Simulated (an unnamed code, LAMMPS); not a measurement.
# How settings change the result for liquid 56SiO2-24Al2O3-8MgO-8ZnO-4BeO (mol %) at 2000 K (82 atoms), part 2 of 4

One fixed geometry of liquid 56SiO2-24Al2O3-8MgO-8ZnO-4BeO (mol %) at 2000 K (82 atoms) is solved on a ladder of settings. A setting counts as converged where the r.m.s. difference of forces stays under 1 % of the r.m.s. force.

unnamed code; Kohn-Sham DFT, PBE, PAW (set soft_2), plane waves.

The cell: 14 Si, 12 Al, 2 Mg, 2 Zn, 1 Be and 51 O. The network of bonds at the start is that of the classical potential that made the cell. Only the Γ point is sampled in the main run, in a cell whose shortest periodic width is 10 Å.

So far. Step 3 (Plane-wave single point): The r.m.s. force component of 3.3 eV/Å and the pressure of 6.2 GPa set the scale for the differences below.

## Step 4: JTH PAW set (1380 eV)

The potentials are swapped, which tests an error that a higher cutoff doesn't remove. The valence count goes from 444 to 446 electrons, so the frozen core changes too. Besides, the cutoff goes from 420 to 1380 eV.

This step: Kohn-Sham DFT, PBE, PAW (jth set), plane waves (unnamed code).

The input, input.yaml:

```yaml
crystal:
  lattice:
    - [10.2477, 0.0, 0.0]
    - [0.0, 10.2477, 0.0]
    - [0.0, 0.0, 10.2477]
  atoms:
    [... the 82 atom lines of step 3 ...]
kpoints:
  mp_grid: { grid: [1, 1, 1] }
hamiltonian:
  xc: pbe
  pseudopotentials: { kind: paw, source: jth }
scf:
  occupations: { method: gaussian, width: 0.025 }
output:
  forces: true
  stress: true
  populations: true
  dos:
    method: { smearing: { sigma: 0.15 } }
    de: 0.1
    projected: { site_lists: { Al: [Al], Be: [Be], Mg: [Mg], O: [O], Si: [Si] } }
  eigenvalues: true
```

Started as:

```
dft run input.yaml --threads 4 --pin off --max-ram 8192MiB --backend cpu --events-out ev --progress --plain --runs-dir out
```

Numbers of over 12 decimals in the logs are rounded to 6 here.

The program printed:

```text
Warning: <dir> the checks of this Si dataset prove no rule for summing its radial tables, as where they were carried onto another mesh than they were made on, and Gregory's rule is taken, under which a leading mesh point left out moves its sums only by what lay on the interval it spanned. [...]
Warning: <dir> the checks of this Al dataset prove no rule for summing its radial tables, as where they were carried onto another mesh than they were made on, and Gregory's rule is taken, under which a leading mesh point left out moves its sums only by what lay on the interval it spanned. [...]
Warning: <dir> the checks of this Mg dataset prove no rule for summing its radial tables, as where they were carried onto another mesh than they were made on, and Gregory's rule is taken, under which a leading mesh point left out moves its sums only by what lay on the interval it spanned. [...]
Warning: <dir> the checks of this Zn dataset prove no rule for summing its radial tables, as where they were carried onto another mesh than they were made on, and Gregory's rule is taken, under which a leading mesh point left out moves its sums only by what lay on the interval it spanned. [...]
Warning: <dir> the checks of this Be dataset prove no rule for summing its radial tables, as where they were carried onto another mesh than they were made on, and Gregory's rule is taken, under which a leading mesh point left out moves its sums only by what lay on the interval it spanned. [...]
Warning: <dir> the checks of this O dataset prove no rule for summing its radial tables, as where they were carried onto another mesh than they were made on, and Gregory's rule is taken, under which a leading mesh point left out moves its sums only by what lay on the interval it spanned. [...]
Zn: the atomic-orbital manifold (DFT+U, Löwdin projections, local orbitals and cRPA, Wannier's trial orbitals, embedding regions) does not hold these wavefunctions of the record as the file stores them: 0S (norm 16.808163, read as unbound), 0P (norm 5.918536, [...]
[...]
Crystal: 82 atoms, lattice volume = 1076.166 Å³
Basis set: ecut = 1380 eV, 125039 PW (Γ), exchange–correlation on 320×320×320 points (8 copies of the dense FFT grid, shifted against one another)
Bands: 305, of which v1, the nominal top of the filled ones, is band 223 counted from 1 (222 counted from 0)
Symmetry: 1 space group operations
[...]
k-points: 1
[...]
SCF iter   1: F=—  HF=-55288.331281 eV  |F-HF|=—  |Δ(HF+E_count)|=         —  Δρ=1.21e-1  dr2=1.64e2  ethr=3.10e-3  ⟨swp⟩=9.0  Hψ=2207  notcnv=0  defer=32
[...]
SCF iter  12: F=—  HF=-55238.188109 eV  |F-HF|=—  |Δ(HF+E_count)|=   1.02e-7  Δρ=6.99e-6  dr2=4.64e-7  ethr=6.94e-10  ⟨swp⟩=2.0  Hψ=452  notcnv=0  defer=73
SCF iter  13: F=-55238.188109 eV  HF=-55238.188109 eV  |F-HF|=4.54e-8  |Δ(HF+E_count)|=   3.12e-7  Δρ=3.11e-6  dr2=9.35e-8  ethr=2.24e-11  ⟨swp⟩=30.0  Hψ=4004  notcnv=0
SCF 1 converged in 13 iterations: F = -55238.188109 eV  dr2 = 9.35e-8
[...]
SCF converged after 13 iterations
Free energy (F): -55238.188109 eV
[...]
Internal energy: -55238.188109 eV  (E = F + TS)
E sigma→0 (E₀):  -55238.188109 eV
Fermi energy:    4.760764 eV
[...]
Σ components = -55238.188109   (vs F -55238.188109, Δ=0.00e0)
--- Forces (eV/Å), atoms counted from 1 ---
  atom   1  Si     6.16323475    -0.02919653     0.49802484
  atom   2  Si     2.68586895    -2.35222166     3.73490775
  atom   3  Si     8.86520089    13.85962750   -12.27299313
  atom   4  Si    -6.67617030     8.28621532    -4.48896521
[...]
atom  82  O     -1.94929773     3.20427438    -2.16705607
  max |Σ_I F_I| component: 4.13e-5 eV/Å
--- Stress (GPa, compression-positive) ---
        4.809533       0.849232      -1.919306
        0.849232       3.851542      -4.914438
       -1.919306      -4.914438       8.136242
  P = ⅓ Tr σ = 5.5991 GPa (55.991 kbar)
--- Band table (eV) ---
[...]
--- Löwdin populations: 82 sites ---
  site symbol       q [e]
     0     Si      2.2423
     1     Si      2.1837
     2     Si      2.1409
[...]
81      O      6.8506
  spilling = 0.009981 (of n_electrons = 446.000000)
```

Elapsed: 2.1 min, on 4 threads of Arm Neoverse V1, shared host; peak memory 7.4 GiB.

Notices of the run: radial quadrature taken.

Keys that differ from the reference: hamiltonian.pseudopotentials.kind = "paw" and hamiltonian.pseudopotentials.source = "jth".

Forces differ from the reference by 156 meV/Å r.m.s., 4.7 % of their size; the pressure by -0.64 GPa. It took 2.1 min and 13 cycles; the reference's time can't be set against it, since the two runs asked for unlike analyses.

## Step 5: Cutoff 300 eV

A lower cutoff means fewer plane waves; the question is what that does to the forces. It goes from 420 to 300 eV.

This step: Kohn-Sham DFT, PBE, PAW (set soft_2), plane waves (unnamed code).

input.yaml, the sections that differ from step 4:

```yaml
hamiltonian:
  xc: pbe
output:
  forces: true
  stress: true
  populations: true
  dos:
    method: { smearing: { sigma: 0.1 } }
    de: 0.1
    projected: { site_lists: { Al: [Al], Be: [Be], Mg: [Mg], O: [O], Si: [Si] } }
  eigenvalues: true
basis:
  ecutwfc: "300 eV"
# crystal, kpoints, scf: as in step 4
```

The program printed:

```text
Warning: basis.ecutwfc = 300 eV is below the records' recommended 420 eV, and the density's cutoff is lower with it unless basis.ecutrho_ratio is high enough to keep the records' density cutoff: compare with a run at a higher cutoff
[...]
Crystal: 82 atoms, lattice volume = 1076.166 Å³
Basis set: ecut = 300 eV, 12797 PW (Γ), exchange–correlation on 120×120×120 points (8 copies of the dense FFT grid, shifted against one another)
Bands: 304, of which v1, the nominal top of the filled ones, is band 222 counted from 1 (221 counted from 0)
Symmetry: 1 space group operations
[...]
k-points: 1
[...]
SCF iter   1: F=—  HF=-54910.054434 eV  |F-HF|=—  |Δ(HF+E_count)|=         —  Δρ=1.72e-2  dr2=1.11e0  ethr=1.77e-3  ⟨swp⟩=6.0  Hψ=1342  notcnv=0  defer=31
[...]
SCF iter  11: F=-54910.001127 eV  HF=-54910.001127 eV  |F-HF|=6.10e-9  |Δ(HF+E_count)|=   6.31e-8  Δρ=1.69e-6  dr2=2.97e-8  ethr=2.25e-11  ⟨swp⟩=15.0  Hψ=1838  notcnv=0
SCF 1 converged in 11 iterations: F = -54910.001127 eV  dr2 = 2.97e-8
[...]
SCF converged after 11 iterations
Free energy (F): -54910.001127 eV
[...]
Internal energy: -54910.001127 eV  (E = F + TS)
E sigma→0 (E₀):  -54910.001127 eV
Fermi energy:    4.676835 eV
[...]
--- Forces (eV/Å), atoms counted from 1 ---
  atom   1  Si     6.37684351    -0.18266663     0.51632413
  atom   2  Si     2.75738377    -2.57977309     3.80243952
  atom   3  Si     9.12533556    14.31723925   -12.78645514
  atom   4  Si    -6.68072669     8.48043201    -4.70459504
  atom   5  Si    -2.59242490    -0.24151828     2.42555562
  atom   6  Si    -0.23575633    -6.15106918     0.06251106
  atom   7  Si    -5.46108633    -3.02658560    -3.25463534
  atom   8  Si    -2.69984159    -1.58275217     0.06860689
  atom   9  Si     7.85233188     7.29962062     9.18980912
  atom  10  Si     1.50995786     3.42861248    -0.02586130
  atom  11  Si     1.67592031    -4.64929800    -6.17325636
  atom  12  Si     0.69224665    -3.97435343     3.94606635
  atom  13  Si     2.10030458    -2.74774811     3.21825478
  atom  14  Si    -6.66094454    -2.20041961    -2.79187713
[...]
atom  81  O     -0.65113049     1.31721317     0.19427230
  atom  82  O     -2.08331133     3.12449744    -1.94248320
  max |Σ_I F_I| component: 3.65e-4 eV/Å
--- Stress (GPa, compression-positive) ---
        5.495328       0.927989      -1.909575
        0.927987       4.478520      -4.952235
       -1.909578      -4.952229       8.958303
  P = ⅓ Tr σ = 6.3107 GPa (63.107 kbar)
--- Band table (eV) ---
[...]
--- Löwdin populations: 82 sites ---
  site symbol       q [e]
     0     Si      2.3359
     1     Si      2.2411
     2     Si      2.1789
[...]
81      O      6.8887
  spilling = 0.010662 (of n_electrons = 444.000000)
```

Elapsed: 11 s, on 4 threads; peak memory 0.94 GiB.

The program notes that the cutoff lies under the one recommended for these potentials.

Forces differ from the reference by 53 meV/Å r.m.s., 1.6 % of their size, over a tolerance of 1 %; the energy by +274 meV/atom, the pressure by +0.072 GPa and the gap by -0.0065 eV. The setting is coarser than the default on purpose.

## Step 6: Cutoff 500 eV

A higher cutoff tests whether the basis of the reference is converged. It goes from 420 to 500 eV.

input.yaml, as its differences from that of step 5:

```diff
@@ -18,3 +18,3 @@
   dos:
-    method: { smearing: { sigma: 0.1 } }
+    method: { smearing: { sigma: 0.15 } }
     de: 0.1
@@ -23,2 +23,2 @@
 basis:
-  ecutwfc: "300 eV"
+  ecutwfc: "500 eV"
```

The program printed:

```text
[...]
Crystal: 82 atoms, lattice volume = 1076.166 Å³
Basis set: ecut = 500 eV, 27369 PW (Γ), exchange–correlation on 150×150×150 points (8 copies of the dense FFT grid, shifted against one another)
Bands: 304, of which v1, the nominal top of the filled ones, is band 222 counted from 1 (221 counted from 0)
Symmetry: 1 space group operations
[...]
k-points: 1
[...]
SCF iter   1: F=—  HF=-54932.903301 eV  |F-HF|=—  |Δ(HF+E_count)|=         —  Δρ=4.64e-3  dr2=4.99e-1  ethr=1.77e-3  ⟨swp⟩=6.0  Hψ=1342  notcnv=0  defer=37
[...]
SCF iter  10: F=—  HF=-54932.761991 eV  |F-HF|=—  |Δ(HF+E_count)|=   2.72e-7  Δρ=3.79e-6  dr2=1.48e-7  ethr=1.45e-10  ⟨swp⟩=2.0  Hψ=445  notcnv=0  defer=73
SCF iter  11: F=-54932.761991 eV  HF=-54932.761991 eV  |F-HF|=7.87e-9  |Δ(HF+E_count)|=   7.86e-8  Δρ=1.61e-6  dr2=3.09e-8  ethr=2.25e-11  ⟨swp⟩=15.0  Hψ=1909  notcnv=0
SCF 1 converged in 11 iterations: F = -54932.761991 eV  dr2 = 3.09e-8
[...]
SCF converged after 11 iterations
Free energy (F): -54932.761991 eV
[...]
Internal energy: -54932.761991 eV  (E = F + TS)
E sigma→0 (E₀):  -54932.761991 eV
Fermi energy:    4.682235 eV
[...]
Σ components = -54932.761991   (vs F -54932.761991, Δ=0.00e0)
--- Forces (eV/Å), atoms counted from 1 ---
  atom   1  Si     6.32971075    -0.11096183     0.50213216
  atom   2  Si     2.72237844    -2.50960480     3.82099288
  atom   3  Si     9.26136806    14.43233579   -12.86775913
  atom   4  Si    -6.76984805     8.50554478    -4.69461092
[...]
atom  82  O     -2.01635794     3.07351453    -1.94864203
  max |Σ_I F_I| component: 1.04e-4 eV/Å
--- Stress (GPa, compression-positive) ---
        5.446003       0.964597      -1.864961
        0.964595       4.540046      -4.936397
       -1.864963      -4.936391       8.779212
  P = ⅓ Tr σ = 6.2551 GPa (62.551 kbar)
--- Band table (eV) ---
[...]
--- Löwdin populations: 82 sites ---
  site symbol       q [e]
     0     Si      2.3516
     1     Si      2.2567
     2     Si      2.1943
[...]
81      O      6.8738
  spilling = 0.011438 (of n_electrons = 444.000000)
```

Run time: 21 s. Hardware: 4 threads; peak memory 1.6 GiB; 78 s of CPU time.

Forces differ from the reference by 0.99 meV/Å r.m.s., 0.030 % of their size, well within a tolerance of 1 %; the energy by -3.2 meV/atom.

## Step 7: Accuracy low

The program's preset is set to low. The cutoff stays at 420 eV, so this doesn't test the plane-wave basis.

input.yaml, as its differences from that of step 6:

```diff
@@ -18,3 +18,3 @@
   dos:
-    method: { smearing: { sigma: 0.15 } }
+    method: { smearing: { sigma: 0.1 } }
     de: 0.1
@@ -22,3 +22,2 @@
   eigenvalues: true
-basis:
-  ecutwfc: "500 eV"
+accuracy: low
```

The program printed:

```text
[...]
Crystal: 82 atoms, lattice volume = 1076.166 Å³
Basis set: ecut = 420 eV, 21079 PW (Γ), exchange–correlation on 144×144×144 points (8 copies of the dense FFT grid, shifted against one another)
Bands: 304, of which v1, the nominal top of the filled ones, is band 222 counted from 1 (221 counted from 0)
Symmetry: 1 space group operations
[...]
k-points: 1
[...]
SCF iter   1: F=—  HF=-54932.636324 eV  |F-HF|=—  |Δ(HF+E_count)|=         —  Δρ=4.51e-3  dr2=4.96e-1  ethr=1.77e-3  ⟨swp⟩=6.0  Hψ=1342  notcnv=0  defer=35
[...]
SCF iter  11: F=-54932.500359 eV  HF=-54932.500359 eV  |F-HF|=1.03e-8  |Δ(HF+E_count)|=   6.11e-8  Δρ=1.39e-6  dr2=2.50e-8  ethr=2.25e-11  ⟨swp⟩=15.0  Hψ=1987  notcnv=0
SCF 1 converged in 11 iterations: F = -54932.500359 eV  dr2 = 2.50e-8
[...]
SCF converged after 11 iterations
Free energy (F): -54932.500359 eV
[...]
Internal energy: -54932.500359 eV  (E = F + TS)
E sigma→0 (E₀):  -54932.500359 eV
Fermi energy:    4.681590 eV
[...]
--- Forces (eV/Å), atoms counted from 1 ---
  atom   1  Si     6.32903529    -0.11001319     0.50176065
  atom   2  Si     2.72263205    -2.50905694     3.82112171
  atom   3  Si     9.26075949    14.43175211   -12.86727963
  atom   4  Si    -6.77087868     8.50547830    -4.69408449
  atom   5  Si    -2.59932717    -0.26064964     2.43895307
  atom   6  Si    -0.20289537    -6.07302286     0.10426970
  atom   7  Si    -5.45795849    -3.04515289    -3.21900901
  atom   8  Si    -2.66745744    -1.57163660     0.05622410
  atom   9  Si     7.94463943     7.39126650     9.29748833
  atom  10  Si     1.48158596     3.45556358     0.02677974
  atom  11  Si     1.69767390    -4.58046391    -6.17921466
  atom  12  Si     0.71088672    -3.98012100     3.96544244
  atom  13  Si     2.16161544    -2.69269806     3.21524084
  atom  14  Si    -6.54808816    -2.23926962    -2.76643845
[...]
atom  81  O     -0.58108072     1.32486862     0.15762216
  atom  82  O     -2.01403943     3.07276383    -1.95016952
  max |Σ_I F_I| component: 1.29e-4 eV/Å
--- Stress (GPa, compression-positive) ---
        5.429947       0.964255      -1.863832
        0.964252       4.525219      -4.935903
       -1.863835      -4.935897       8.760725
  P = ⅓ Tr σ = 6.2386 GPa (62.386 kbar)
--- Band table (eV) ---
[...]
--- Löwdin populations: 82 sites ---
  site symbol       q [e]
     0     Si      2.3507
     1     Si      2.2559
     2     Si      2.1934
[...]
81      O      6.8748
  spilling = 0.011380 (of n_electrons = 444.000000)
```

The job ended after 16 s (4 threads; peak memory 1.3 GiB).

Forces differ from the reference by 0 meV/Å r.m.s., 0 % of their size. The change had no effect here: energy, forces and cycles are those of the reference.

## Step 8: Functional PBEsol

PBEsol restores the gradient expansion of exchange for slowly varying densities and usually gives shorter bonds in solids than PBE.

This step: Kohn-Sham DFT, PBEsol, PAW (set soft_2), plane waves (unnamed code).

input.yaml, as its differences from that of step 7:

```diff
@@ -10,3 +10,3 @@
 hamiltonian:
-  xc: pbe
+  xc: pbesol
 scf:
@@ -18,3 +18,3 @@
   dos:
-    method: { smearing: { sigma: 0.1 } }
+    method: { smearing: { sigma: 0.08 } }
     de: 0.1
@@ -22,2 +22 @@
   eigenvalues: true
-accuracy: low
```

The program printed:

```text
[...]
Crystal: 82 atoms, lattice volume = 1076.166 Å³
Basis set: ecut = 420 eV, 21079 PW (Γ), exchange–correlation on 144×144×144 points (8 copies of the dense FFT grid, shifted against one another)
Bands: 304, of which v1, the nominal top of the filled ones, is band 222 counted from 1 (221 counted from 0)
Symmetry: 1 space group operations
[...]
k-points: 1
[...]
SCF iter   1: F=—  HF=-54138.736475 eV  |F-HF|=—  |Δ(HF+E_count)|=         —  Δρ=1.16e-2  dr2=1.36e0  ethr=1.77e-3  ⟨swp⟩=6.0  Hψ=1342  notcnv=0  defer=37
[...]
SCF iter  10: F=—  HF=-54138.315963 eV  |F-HF|=—  |Δ(HF+E_count)|=   9.10e-7  Δρ=3.47e-6  dr2=1.84e-7  ethr=2.26e-10  ⟨swp⟩=2.0  Hψ=394  notcnv=0  defer=73
SCF iter  11: F=-54138.315963 eV  HF=-54138.315963 eV  |F-HF|=1.76e-8  |Δ(HF+E_count)|=   3.54e-7  Δρ=3.23e-6  dr2=9.96e-8  ethr=2.25e-11  ⟨swp⟩=15.0  Hψ=2017  notcnv=0
SCF 1 converged in 11 iterations: F = -54138.315963 eV  dr2 = 9.96e-8
[...]
SCF converged after 11 iterations
Free energy (F): -54138.315963 eV
[...]
Internal energy: -54138.315963 eV  (E = F + TS)
E sigma→0 (E₀):  -54138.315963 eV
Fermi energy:    4.549408 eV
[...]
Σ components = -54138.315963   (vs F -54138.315963, Δ=0.00e0)
--- Forces (eV/Å), atoms counted from 1 ---
  atom   1  Si     6.30430845    -0.11331974     0.46800427
  atom   2  Si     2.70051527    -2.48521576     3.78980905
  atom   3  Si     9.24082294    14.34809272   -12.87236231
  atom   4  Si    -6.75019512     8.48449736    -4.67702093
[...]
atom  82  O     -1.84725748     2.95819352    -2.02762234
  max |Σ_I F_I| component: 2.96e-4 eV/Å
--- Stress (GPa, compression-positive) ---
        2.504223       0.977439      -1.852301
        0.977436       1.611488      -4.809213
       -1.852304      -4.809209       5.831224
  P = ⅓ Tr σ = 3.3156 GPa (33.156 kbar)
--- Band table (eV) ---
[...]
--- Löwdin populations: 82 sites ---
  site symbol       q [e]
     0     Si      2.3773
     1     Si      2.2819
     2     Si      2.2192
[...]
81      O      6.8601
  spilling = 0.011626 (of n_electrons = 444.000000)
```

Run time: 16 s. Hardware: 4 threads; peak memory 1.3 GiB.

Forces differ from the reference by 63 meV/Å r.m.s., 1.9 % of their size; the pressure by -2.9 GPa and the gap by -0.011 eV.

## Step 9: K-mesh 2×2×2

Large cells are often run on few k-points; this run checks whether the reference had enough.

This step: Kohn-Sham DFT, PBE, PAW (set soft_2), plane waves (unnamed code).

input.yaml, the sections that differ from step 8:

```yaml
kpoints:
  mp_grid: { grid: [2, 2, 2] }
hamiltonian:
  xc: pbe
output:
  forces: true
  stress: true
  populations: true
  dos:
    method: { smearing: { sigma: 0.1 } }
    de: 0.1
    projected: { site_lists: { Al: [Al], Be: [Be], Mg: [Mg], O: [O], Si: [Si] } }
  eigenvalues: true
# crystal, scf: as in step 8
```

The program printed:

```text
[...]
Crystal: 82 atoms, lattice volume = 1076.166 Å³
Basis set: ecut = 420 eV, 21079 PW (Γ), exchange–correlation on 144×144×144 points (8 copies of the dense FFT grid, shifted against one another)
Bands: 304, of which v1, the nominal top of the filled ones, is band 222 counted from 1 (221 counted from 0)
Symmetry: 1 space group operations
[...]
k-points: 8
[...]
SCF iter   1: F=—  HF=-54932.824788 eV  |F-HF|=—  |Δ(HF+E_count)|=         —  Δρ=4.31e-3  dr2=4.60e-1  ethr=1.77e-3  ⟨swp⟩=5.9  Hψ=10732  notcnv=0  defer=315
[...]
SCF iter  10: F=—  HF=-54932.701103 eV  |F-HF|=—  |Δ(HF+E_count)|=   3.27e-7  Δρ=3.77e-6  dr2=1.39e-7  ethr=2.25e-11  ⟨swp⟩=16.1  Hψ=14882  notcnv=0
SCF iter  11: F=-54932.701103 eV  HF=-54932.701103 eV  |F-HF|=1.03e-8  |Δ(HF+E_count)|=   5.65e-8  Δρ=1.28e-6  dr2=2.14e-8  ethr=2.25e-11  ⟨swp⟩=4.0  Hψ=7249  notcnv=0
SCF 1 converged in 11 iterations: F = -54932.701103 eV  dr2 = 2.14e-8
[...]
SCF converged after 11 iterations
Free energy (F): -54932.701103 eV
[...]
Internal energy: -54932.701103 eV  (E = F + TS)
E sigma→0 (E₀):  -54932.701103 eV
Fermi energy:    4.670474 eV
[...]
Σ components = -54932.701103   (vs F -54932.701103, Δ=0.00e0)
--- Forces (eV/Å), atoms counted from 1 ---
  atom   1  Si     6.30744937    -0.14332761     0.52365792
  atom   2  Si     2.71960554    -2.52925629     3.80934554
  atom   3  Si     9.24948240    14.43543522   -12.88865402
  atom   4  Si    -6.75715198     8.51794281    -4.68708077
[...]
atom  82  O     -2.02413589     3.04983303    -1.95346159
  max |Σ_I F_I| component: 1.22e-4 eV/Å
--- Stress (GPa, compression-positive) ---
        5.450925       0.961032      -1.866315
        0.961030       4.536100      -4.911810
       -1.866317      -4.911805       8.809711
  P = ⅓ Tr σ = 6.2656 GPa (62.656 kbar)
--- Band table (eV; the first three rows and the last of 8) ---
[...]
--- Löwdin populations: 82 sites ---
  site symbol       q [e]
     0     Si      2.3502
     1     Si      2.2564
     2     Si      2.1932
[...]
81      O      6.8721
  spilling = 0.011368 (of n_electrons = 444.000000)
```

Wall time 2.4 min (4 threads); peak memory 6.2 GiB.

Forces differ from the reference by 15 meV/Å r.m.s., 0.46 % of their size, within a tolerance of 1 %; the energy by -2.4 meV/atom, the pressure by +0.027 GPa and the gap by +0.053 eV. It took 2.4 min and 11 cycles; the reference's time can't be set against it, since the two runs asked for unlike analyses.

(Part 2 of 4 ends here.)

[Logs are printed without paths, hosts, clocks, repeated set-up lines and the standing remarks that a program may print on its own settings, such as how far it seeks lower states.]

[Hosts, paths, dates, database ids (printed as entryN), source tags and the programs' standing remarks are cut or masked in the printed files.]
